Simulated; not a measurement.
# 1T-MnI2 bilayer (AA) in a perpendicular field, part 2 of 4

What dipole does a perpendicular field induce in the 1T-MnI2 bilayer (AA), and does the gap follow? A positive field points along +c.

Plane-wave DFT, PBEsol+U-D3(BJ), built-in PAW.

So far, gap on the k-mesh (eV): step 2 (relaxing the slab) 2.56.

### Step 3. Atoms held, field 0

A sawtooth potential applies the field, turning back in the middle of the vacuum. With the dipole correction the typed value is the field outside the slab. The induced dipole is small, so the SCF threshold is tight.

The cell differs from the one that the last finished run ended in (c 50.607 → 27.895 Å).

The input, input.yaml:

```yaml
crystal:
  lattice:
    - [4.05790345, 0.0, 0.0]
    - [-2.028951725, 3.5142474738, 0.0]
    - [0.0, 0.0, 27.8951958219]
  atoms:
    - { symbol: I, position: [0.6666666667, 0.3333333333, 0.3226362008], spin: 0.05 }
    - { symbol: Mn, position: [0.0, 0.0, 0.3827169863], spin: 4.59 }
    - { symbol: I, position: [0.3333333333, 0.6666666667, 0.4425786866], spin: 0.05 }
    - { symbol: I, position: [0.6666666667, 0.3333333333, 0.557421313], spin: -0.05 }
    - { symbol: Mn, position: [0.0, 0.0, 0.6172830996], spin: -4.59 }
    - { symbol: I, position: [0.3333333333, 0.6666666667, 0.6773637992], spin: -0.05 }
magnetization:
  spin_polarized: true
kpoints:
  mp_grid: { grid: [12, 12, 1] }
  band_path:
    path: [[0, 0, 0], [0.5, 0, 0], [0.33333333, 0.33333333, 0], [0, 0, 0]]
    npoints: 16
hamiltonian:
  xc: pbesol
  dispersion: d3bj
  hubbard: { sites: [{ species: Mn, l: d, u_eff: 4.0 }] }
scf:
  occupations: { method: fermi_dirac, width: 0.05 }
  convergence: { dr2_threshold: 1.0e-10 }
efield:
  axis: 3
  dipole_correction: true
  ramp_position: 0.97
  ramp_width: 0.06
  amplitude: 0
output:
  dos: { projected: true, e_range: [-6, 5] }
  bader: true
  write_potential: true
  write_density: true
  volumetric_format: npy
  elf: true
```

The run is started by

```bash
$ dft run input.yaml --threads 4 --pin off --max-ram 12288MiB --backend cpu --events-out ev --progress --plain --runs-dir out
```

Numbers of over 12 decimals in the logs are rounded to 6 here.

The program printed:

```text
[...]
Crystal: 6 atoms, lattice volume = 397.799 Å³
Basis set: ecut = 420 eV, 7773 PW (Γ)
Bands: 65, of which v1, the nominal top of the filled ones, is band 49 counted from 1 (48 counted from 0)
Symmetry: 6 space group operations
k-points: 19 of 144 (time reversal used)
[...]
Starting moments: Σ|m| = 9.38 μB on 6 of 6 sites
[...]
SCF iter   1: F=—  HF=-37468.164748 eV  |F-HF|=—  |Δ(HF+E_count)|=         —  Δρ=1.14e-2 (↑1.14e-2 ↓1.14e-2)  dr2=5.65e-1  dr2_m=2.85e-1  M=0.000 μB ∫|m|=9.973 μB  β_m=0.30  ethr=5.74e-4  p=-0.000 e·Å  D=-3.29e-13 V/Å  ΔV_dip=0.00 eV  dr2_dipole=9.26e-12  V_vac-E_F(+/−)=5.15/5.15 eV  ⟨swp⟩=3.9  Hψ=16760  notcnv=0  defer=4
efield: sawtooth ramp at fractional position 0.9700 (set: `efield.ramp_position`, or a place that a band, a saddle search or an elastic batch's reference lends), width 0.0600; the density the first Hamiltonian is built on has a dipole p = -0.000 e·Å; the dipole correction subtracts the counter field D = -3.29e-13 V/Å, which shifts the + side's vacuum level by +0.00 eV against the − side's; the planar-averaged density in the ramp window peaks in size at 1.3e-5 e/Å³
[...]
SCF iter   2: F=—  HF=-37468.518554 eV  |F-HF|=—  |Δ(HF+E_count)|=   3.54e-1  Δρ=7.19e-3 (↑7.19e-3 ↓7.19e-3)  dr2=2.14e-1  dr2_m=1.27e-1  M=0.000 μB ∫|m|=9.974 μB  β_m=0.30  ethr=5.74e-4  p=-0.000 e·Å  D=-5.02e-7 V/Å  ΔV_dip=0.00 eV  dr2_dipole=1.66e-11  V_vac-E_F(+/−)=4.89/4.89 eV  ⟨swp⟩=3.8  Hψ=4283  notcnv=0  defer=40  κ⁻¹=1.0e0(r=1)
[...]
SCF iter   8: F=—  HF=-37468.958027 eV  |F-HF|=—  |Δ(HF+E_count)|=   8.62e-3  Δρ=7.97e-4 (↑7.97e-4 ↓7.97e-4)  dr2=7.62e-6  dr2_m=2.31e-3  M=0.000 μB ∫|m|=9.974 μB  β_m=0.65  ethr=9.78e-9  p=0.000 e·Å  D=3.18e-7 V/Å  ΔV_dip=-0.00 eV  dr2_dipole=1.77e-15  V_vac-E_F(+/−)=4.52/4.52 eV  ⟨swp⟩=3.2  Hψ=5706  notcnv=0  defer=228
density mixer auto → msr1: gapped (density of states about μ 0.02 of a free-electron gas's, 84 screened modes)
SCF iter   9: F=—  HF=-37468.967324 eV  |F-HF|=—  |Δ(HF+E_count)|=   9.30e-3  Δρ=7.34e-5 (↑7.32e-5 ↓7.34e-5)  dr2=2.11e-6  dr2_m=1.87e-5  M=0.000 μB ∫|m|=9.974 μB  β_m=0.82  ethr=7.77e-9  p=0.000 e·Å  D=2.38e-8 V/Å  ΔV_dip=-0.00 eV  dr2_dipole=6.36e-12  V_vac-E_F(+/−)=4.51/4.51 eV  ⟨swp⟩=4.0  Hψ=6264  notcnv=0  defer=228
[...]
SCF iter  15: F=-37468.967345 eV  HF=-37468.967345 eV  |F-HF|=2.18e-11  |Δ(HF+E_count)|=  8.73e-11  Δρ=2.40e-8 (↑2.36e-8 ↓2.40e-8)  dr2=8.06e-12  dr2_m=9.08e-13  M=0.000 μB ∫|m|=9.974 μB  ethr=1.00e-12  p=0.000 e·Å  D=3.57e-7 V/Å  ΔV_dip=-0.00 eV  dr2_dipole=3.14e-15  V_vac-E_F(+/−)=4.51/4.51 eV  ⟨swp⟩=13.1  Hψ=10252  notcnv=0
SCF 1 converged in 15 iterations: F = -37468.967345 eV  dr2 = 8.06e-12
[...]
NSCF: frozen V_eff on 49 k-points
efield: sawtooth ramp at fractional position 0.9700 (kept from the solve that this one continues, or follows in the run), width 0.0600; the density the first Hamiltonian is built on has a dipole p = 0.000 e·Å; the dipole correction subtracts the counter field D = 3.57e-7 V/Å, which shifts the + side's vacuum level by -0.00 eV against the − side's; the planar-averaged density in the ramp window peaks in size at 1.3e-5 e/Å³
SCF converged after 15 iterations
Magnetization: 0.0000 μB (49.0000 up, 49.0000 down)
Absolute magnetization: 9.9734 μB (∫|ρ↑−ρ↓|, with the PAW one-centre terms)
[...]
Per-site moments (μB) at R_I (Å): [(0.049264, 1.188238), (4.591128, 1.186773), (0.048226, 1.186773), (-0.048226, 1.186773), (-4.591129, 1.186773), (-0.049263, 1.188237)]
Free energy (F): -37468.967345 eV
[...]
Internal energy: -37468.967345 eV  (E = F + TS)
E sigma→0 (E₀):  -37468.967345 eV
Fermi energy:    1.652649 eV
Dipole field:    D = 0.000000 V/Å  (p = 0.000001 e·Å, saw-weighted, corrected)
Work function:   Φ+ = 4.5086 eV   Φ− = 4.5086 eV
Levels:          The Fermi level and band energies are counted from a zero that moves with the ramp; work functions are not
[...]
--- Band table (eV; the first three rows and the last of 38) ---
  k-point 0 ↑: bands = [... 45 lower, -0.0844, -0.0844, 0.3741, 0.3741, 3.4183, 3.4183, 3.4562, 3.8984, ... 12 higher]
  k-point 1 ↑: bands = [... 45 lower, -0.2876, -0.1619, 0.0968, 0.3494, 3.3888, 3.4870, 3.5607, 3.8917, ... 12 higher]
  k-point 2 ↑: bands = [... 45 lower, -0.5686, -0.3608, -0.2079, 0.2870, 3.3086, 3.6492, 3.7180, 3.7872, ... 12 higher]
  k-point 18 ↓: bands = [... 45 lower, -1.3903, -1.3199, -0.4649, -0.3764, 3.5756, 3.8089, 3.8143, 3.9364, ... 12 higher]
Occupation matrices written to <dir>
--- Bader charges: 6 sites ---
  site symbol  charge [e]  shift [e]    m [muB]
     0      I     -0.5593     0.0003     0.1525
     1     Mn      1.1158     0.0007     4.6898
     2      I     -0.5565     0.0004     0.1434
     3      I     -0.5565     0.0004    -0.1434
     4     Mn      1.1158     0.0007    -4.6898
     5      I     -0.5593     0.0003    -0.1525
  estimated error of the sums over rays = 4.1e-4 e
```

It took 1.7 min on 4 threads of Arm Neoverse V1, shared host; peak memory 2.1 GiB; 6.6 min of CPU time.

This step gave:

- site moments: 0.04926, 4.591, 0.04823, -0.04823, -4.591, -0.04926 μB
- dipole along the normal: 9.03e-7 e·Å
- gap along the path: 2.557 eV
- ionisation energy, upper face: 5.787 eV
- electron affinity, upper face: 3.230 eV
- gap, the smaller of path and mesh: 2.557 eV

Running mean over a fixed 2.8 Å (it still follows the layers) of the planar mean; the ramp of the sawtooth is left out. Table of electron's electrostatic potential energy less the Fermi level by z:

z (Å), electron's electrostatic potential energy less the Fermi level (eV) and a bar from the least value:
```
      3.5       4.51 ##############################
      4.0       4.51 ##############################
      4.5       4.51 ##############################
      5.0       4.51 ##############################
      5.5       4.50 ##############################
      6.0       4.45 ##############################
      6.5       4.26 #############################
      7.0       3.51 ###########################
      7.5       2.30 #######################
      8.0       1.04 ###################
      8.5      -0.40 ##############
      9.0      -1.95 #########
      9.5      -3.61 ###
     10.0      -4.30 #
     10.5      -4.55 
     11.0      -4.49 
     11.5      -4.23 #
     12.0      -3.23 ####
     12.5      -1.51 ##########
     13.0      -0.19 ##############
     13.5       0.56 #################
     14.0       0.58 #################
     14.5       0.48 #################
     15.0      -0.44 ##############
     15.5      -1.86 #########
     16.0      -3.54 ###
     16.5      -4.30 #
     17.0      -4.54 
     17.5      -4.50 
     18.0      -4.24 #
     18.5      -3.32 ####
     19.0      -1.59 ##########
     19.5      -0.10 ###############
     20.0       1.32 ###################
     20.5       2.55 ########################
     21.0       3.73 ###########################
     21.5       4.33 #############################
     22.0       4.47 ##############################
     22.5       4.50 ##############################
     23.0       4.51 ##############################
     23.5       4.51 ##############################
     24.0       4.51 ##############################
     24.5       4.51 ##############################
```

The density of states has structure finer than the step of the table below, so its rows give means over 0.2 eV, whole bins alone (the curve runs from -6 to 3.26 eV). Peaks (eV: height): total -5.04: 19.9, -1.95: 27.7, 1.99: 18.0, 2.08: 35.5, 2.27: 18.2, 2.41: 14.1, 2.52: 14.0; up -5.04: 9.94, -1.95: 13.9, 1.99: 9.00, 2.08: 17.7, 2.27: 9.09, 2.41: 7.05, 2.52: 7.00; down -5.04: 9.94, -1.95: 13.9, 1.99: 9.00, 2.08: 17.7, 2.27: 9.09, 2.41: 7.05, 2.52: 7.00.

The density of states by energy, zero at the Fermi level of the run, which the smearing sets inside the gap; means over each step; values in states/eV a cell:

```tsv
energy (eV)	total	up	down
-5.8	0	0	0
-5.6	0.0914	0.0457	0.0457
-5.4	2.04	1.02	1.02
-5.2	8.35	4.17	4.17
-5.0	7.99	3.99	3.99
-4.8	5.67	2.83	2.83
-4.6	5.47	2.73	2.74
-4.4	3.19	1.59	1.59
-4.2	2.53	1.26	1.26
-4.0	3.36	1.68	1.68
-3.8	7.14	3.57	3.57
-3.6	4.71	2.35	2.35
-3.4	5.93	2.96	2.96
-3.2	7.92	3.96	3.96
-3.0	8.59	4.29	4.29
-2.8	10.3	5.14	5.14
-2.6	7.90	3.95	3.95
-2.4	3.77	1.89	1.89
-2.2	4.46	2.23	2.23
-2.0	10.4	5.18	5.18
-1.8	5.90	2.95	2.95
-1.6	4.09	2.04	2.04
-1.4	1.68	0.839	0.839
-1.2	0.175	0.0876	0.0875
-1.0	0	0	0
-0.8	0	0	0
-0.6	0	0	0
-0.4	0	0	0
-0.2	0	0	0
0.0	0	0	0
0.2	0	0	0
0.4	0	0	0
0.6	0	0	0
0.8	0	0	0
1.0	0	0	0
1.2	0.0637	0.0319	0.0319
1.4	1.98	0.992	0.992
1.6	3.27	1.63	1.63
1.8	7.06	3.53	3.53
2.0	14.6	7.32	7.32
2.2	14.4	7.18	7.18
2.4	11.4	5.69	5.69
2.6	5.80	2.90	2.90
2.8	1.50	0.752	0.752
3.0	1.91	0.954	0.954
```

Projected DOS per atom over height of the atomic layer and energy from the Fermi level. Layers: I Mn I I Mn I from below.

Ten even steps from '_' (0.00 states/eV) to '@' (6.23 states/eV), each cell a mean:
```
____________
__--____--__
__@@____@@__
__==____==__
__..____..__
____________
____________
____________
____________
____________
____________
..__....__..
::__::::__::
..__....__..
--__----__--
::__::::__::
::__::::__::
..__....__..
..__....__..
....::::....
____....____
____________
```
Columns: height of the atomic layer (Å) from 9 to 18.9 (not evenly spaced); rows upwards: energy from the Fermi level (eV) from -5.96 to 3.22.

Projected DOS per atom, spin up over height of the atomic layer and energy from the Fermi level. Layers: I Mn I I Mn I from below.

Ten even steps from '_' (0.00 states/eV) to '@' (5.86 states/eV), each cell a mean:
```
____________
________::__
________@@__
________==__
________..__
____________
____________
____________
____________
____________
____________
..__..______
::__::______
______..__..
..____::__::
..__....__..
..__....__..
____________
______..__..
__......__..
____________
____________
```
Columns: height of the atomic layer (Å) from 9 to 18.9 (not evenly spaced); rows upwards: energy from the Fermi level (eV) from -5.96 to 3.22.

Projected DOS per atom, spin down over height of the atomic layer and energy from the Fermi level. Layers: I Mn I I Mn I from below.

Ten even steps from '_' (0.00 states/eV) to '@' (5.86 states/eV), each cell a mean:
```
____________
__::________
__@@________
__==________
__..________
____________
____________
____________
____________
____________
____________
______..__..
______::__::
..__..______
::__::____..
..__....__..
..__....__..
____________
..__..______
..__......__
____________
____________
```
Columns: height of the atomic layer (Å) from 9 to 18.9 (not evenly spaced); rows upwards: energy from the Fermi level (eV) from -5.96 to 3.22.

Deep bands are left out, so band numbers here count from the lowest band kept and differ from the log's. The electronic bands at the labelled points (eV, zero at the Fermi level of the run, which the smearing sets inside the gap; # counts the bands kept):

```tsv
point	up #16	up #17	up #18	up #19	down #16	down #17	down #18	down #19
Γ	-1.28	-1.28	1.77	1.77	-1.28	-1.28	1.77	1.77
halfway	-1.94	-1.44	1.54	2.13	-1.94	-1.44	1.54	2.13
M	-1.91	-1.58	1.28	1.63	-1.91	-1.58	1.28	1.63
halfway	-2.03	-1.91	1.71	1.97	-2.03	-1.91	1.71	1.97
K	-2.12	-2.03	1.92	2.16	-2.12	-2.03	1.92	2.16
halfway	-1.98	-1.75	1.85	1.91	-1.98	-1.75	1.85	1.91
Γ	-1.28	-1.28	1.77	1.77	-1.28	-1.28	1.77	1.77
```

Spin density in the ca plane at fractional y = 0.000, with atoms of Mn within 0.2 Å of it.

Values in e/Å³, 6 rows by 16 columns, each cell a mean:
```
 0.0  0.0  0.0  0.0  0.0  0.0  0.0  0.0  1.4  1.5  0.0  0.0  0.0  0.0 -0.1 -2.5
 0.0  0.0  0.0  0.0  0.0  0.0  0.0  0.0  0.1  0.1  0.0  0.0  0.0  0.0  0.0 -0.1
 0.0  0.0  0.0  0.0  0.0  0.0  0.0  0.0  0.0  0.0  0.0  0.0  0.0  0.0  0.0  0.0
 0.0  0.0  0.0  0.0  0.0  0.0  0.0  0.0  0.0  0.0  0.0  0.0  0.0  0.0  0.0  0.0
 0.0  0.0  0.0  0.0  0.0  0.0  0.0  0.0  0.2  0.2  0.0  0.0  0.0  0.0  0.0 -0.3
 0.0  0.0  0.0  0.0  0.0  0.0  0.0  0.0  2.2  2.4  0.0  0.0  0.0  0.0 -0.2 -4.0
```
Columns run along c (16.0 Å, from fractional 0.07 to 0.64 of the cell), rows up along a (4.1 Å). Atoms in or near the plane, at fractional coordinates: Mn at (0.38, 0.00), Mn at (0.62, 0.00).

ELF in the ca plane at fractional y = 0.000, with atoms of Mn within 0.2 Å of it. It is the smooth field of the valence electrons, not physical close to the nuclei.

Values, 6 rows by 16 columns, each cell a mean:
```
0.00 0.00 0.00 0.00 0.00 0.01 0.06 0.14 0.42 0.44 0.14 0.06 0.02 0.10 0.18 0.60
0.00 0.00 0.00 0.00 0.01 0.11 0.43 0.53 0.21 0.21 0.53 0.35 0.10 0.50 0.41 0.16
0.00 0.00 0.00 0.00 0.02 0.30 0.70 0.71 0.36 0.35 0.70 0.57 0.20 0.71 0.64 0.19
0.00 0.00 0.00 0.00 0.02 0.26 0.67 0.70 0.34 0.32 0.70 0.55 0.18 0.69 0.62 0.18
0.00 0.00 0.00 0.00 0.00 0.06 0.29 0.40 0.21 0.21 0.39 0.24 0.06 0.36 0.30 0.23
0.00 0.00 0.00 0.00 0.00 0.01 0.03 0.11 0.51 0.54 0.11 0.03 0.01 0.06 0.18 0.73
```
Columns run along c (16.0 Å, from fractional 0.07 to 0.64 of the cell), rows up along a (4.1 Å). Atoms in or near the plane, at fractional coordinates: Mn at (0.38, 0.00), Mn at (0.62, 0.00).

Electrostatic potential energy in the ca plane at fractional y = 0.000, with atoms of Mn within 0.2 Å of it. With pseudopotentials it is smooth inside the atoms' cores, unlike the true potential.

Ten even steps from '0' (-43 eV) to '9' (6 eV), each cell a mean:
```
99999999999999999999985000279999999999985000
99999999999999999999987412589999999999987412
99999999999999999999998777889999999999998877
99999999999999999998899999998899999998899999
99999999999999999988889999988889999988889999
99999999999999999988889999988889999988889999
99999999999999999998889999998889999998889999
99999999999999999999999888899999999999999888
99999999999999999999998645789999999999998645
99999999999999999999986100379999999999986200
99999999999999999999984000168999999999985000
```
Columns run along c (16.0 Å, from fractional 0.07 to 0.64 of the cell; values clipped at the 3rd and 97th percentile), rows up along a (4.1 Å). Atoms in or near the plane, at fractional coordinates: Mn at (0.38, 0.00), Mn at (0.62, 0.00).

The gap is 2.56 eV, with the valence edge 5.79 eV and the conduction edge 3.23 eV under the upper vacuum level. Spin-orbit coupling, left out in this run, matters for the bands of elements this heavy.

### Step 4. Single point, field 0.05 V/Å

input.yaml: that of step 3 with these lines changed.

```diff
@@ -31,6 +31,4 @@
   ramp_width: 0.06
-  amplitude: 0
+  amplitude: 0.05
 output:
-  dos: { projected: true, e_range: [-6, 5] }
-  bader: true
   write_potential: true
@@ -38,2 +36 @@
   volumetric_format: npy
-  elf: true
```

The program printed:

```text
[...]
Crystal: 6 atoms, lattice volume = 397.799 Å³
Basis set: ecut = 420 eV, 7773 PW (Γ)
Bands: 65, of which v1, the nominal top of the filled ones, is band 49 counted from 1 (48 counted from 0)
Symmetry: 6 space group operations
k-points: 19 of 144 (time reversal used)
[...]
Starting moments: Σ|m| = 9.38 μB on 6 of 6 sites
[...]
k-point 1 ↑: bands = [... 45 lower, -0.2783, -0.1370, 0.0670, 0.3175, 3.4206, 3.5189, 3.5921, 3.9171, ... 12 higher]
  k-point 2 ↑: bands = [... 45 lower, -0.5922, -0.3346, -0.2129, 0.2552, 3.3405, 3.6811, 3.7504, 3.8174, ... 12 higher]
  k-point 18 ↓: bands = [... 45 lower, -1.4047, -1.3559, -0.4403, -0.3469, 3.5489, 3.7777, 3.7814, 3.9020, ... 12 higher]
Occupation matrices written to <dir>
[key lines of the parts left out:]
SCF converged after 15 iterations
Magnetization: 0.0000 μB (49.0000 up, 49.0000 down)
Free energy (F): -37468.968392 eV
Fermi energy:    1.652929 eV
Dipole field:    D = 0.019052 V/Å  (p = 0.041884 e·Å, saw-weighted, corrected)
```

The job ended after 91 s (4 threads; peak memory 2.1 GiB).

The dipole is 0.0419 e·Å, and the gap 2.494 eV.

### Step 5. Atoms held, field -0.05 V/Å

input.yaml: that of step 4 with these lines changed.

```diff
@@ -31,3 +31,3 @@
   ramp_width: 0.06
-  amplitude: 0.05
+  amplitude: -0.05
 output:
```

The program printed:

```text
[...]
Crystal: 6 atoms, lattice volume = 397.799 Å³
Basis set: ecut = 420 eV, 7773 PW (Γ)
Bands: 65, of which v1, the nominal top of the filled ones, is band 49 counted from 1 (48 counted from 0)
Symmetry: 6 space group operations
k-points: 19 of 144 (time reversal used)
[...]
Starting moments: Σ|m| = 9.38 μB on 6 of 6 sites
[...]
k-point 1 ↑: bands = [... 45 lower, -0.2917, -0.1800, 0.1273, 0.3817, 3.3567, 3.4550, 3.5289, 3.8638, ... 12 higher]
  k-point 2 ↑: bands = [... 45 lower, -0.5495, -0.3825, -0.2007, 0.3190, 3.2765, 3.6171, 3.6851, 3.7565, ... 12 higher]
  k-point 18 ↓: bands = [... 45 lower, -1.3763, -1.2843, -0.4891, -0.4053, 3.6004, 3.8400, 3.8469, 3.9494, ... 12 higher]
Occupation matrices written to <dir>
[key lines of the parts left out:]
SCF converged after 15 iterations
Magnetization: -0.0000 μB (49.0000 up, 49.0000 down)
Free energy (F): -37468.968392 eV
Fermi energy:    1.652929 eV
Dipole field:    D = -0.019052 V/Å  (p = -0.041883 e·Å, saw-weighted, corrected)
```

Wall time 91 s (4 threads); peak memory 2.1 GiB; 5.9 min of CPU time.

The dipole is -0.0419 e·Å, and the gap 2.494 eV.

### Step 6. Single point, field 0.1 V/Å

input.yaml: that of step 5 with these lines changed.

```diff
@@ -29,5 +29,5 @@
   dipole_correction: true
-  ramp_position: 0.97
-  ramp_width: 0.06
-  amplitude: -0.05
+  ramp_position: 0.9674
+  ramp_width: 0.0652
+  amplitude: 0.1
 output:
```

The program printed:

```text
[...]
Crystal: 6 atoms, lattice volume = 397.799 Å³
Basis set: ecut = 420 eV, 7773 PW (Γ)
Bands: 65, of which v1, the nominal top of the filled ones, is band 49 counted from 1 (48 counted from 0)
Symmetry: 6 space group operations
k-points: 19 of 144 (time reversal used)
[...]
Starting moments: Σ|m| = 9.38 μB on 6 of 6 sites
[...]
k-point 1 ↑: bands = [... 45 lower, -0.2642, -0.1091, 0.0380, 0.2860, 3.4523, 3.5506, 3.6232, 3.9383, ... 12 higher]
  k-point 2 ↑: bands = [... 45 lower, -0.6179, -0.3061, -0.2159, 0.2237, 3.3722, 3.7128, 3.7823, 3.8473, ... 12 higher]
  k-point 18 ↓: bands = [... 45 lower, -1.4194, -1.3922, -0.4153, -0.3169, 3.5208, 3.7463, 3.7485, 3.8673, ... 12 higher]
Occupation matrices written to <dir>
[key lines of the parts left out:]
SCF converged after 15 iterations
Magnetization: 0.0000 μB (49.0000 up, 49.0000 down)
Free energy (F): -37468.971533 eV
Fermi energy:    1.653484 eV
Dipole field:    D = 0.038105 V/Å  (p = 0.083770 e·Å, saw-weighted, corrected)
```

Run time: 89 s. Hardware: 4 threads; peak memory 2.1 GiB.

The dipole is 0.0838 e·Å, and the gap 2.430 eV.

(Continued in part 3 of 4.)

[Logs are printed without paths, hosts, clocks, repeated set-up lines and the standing remarks that a program may print on its own settings, such as how far it seeks lower states.]

[Hosts, paths, dates, database ids (printed as entryN), source tags and the programs' standing remarks are cut or masked in the printed files.]

[Maps of the electrostatic potential energy from the program leave out the sawtooth potential of an applied field or a dipole correction, so their vacuum need not be flat; planar profiles and work functions include it.]

[The density of states shown here was stored with 400 of the rows of the run's finer table, so its peaks can read low, often by over a quarter, or be missed, and its means over a window can be off by a tenth or more.]
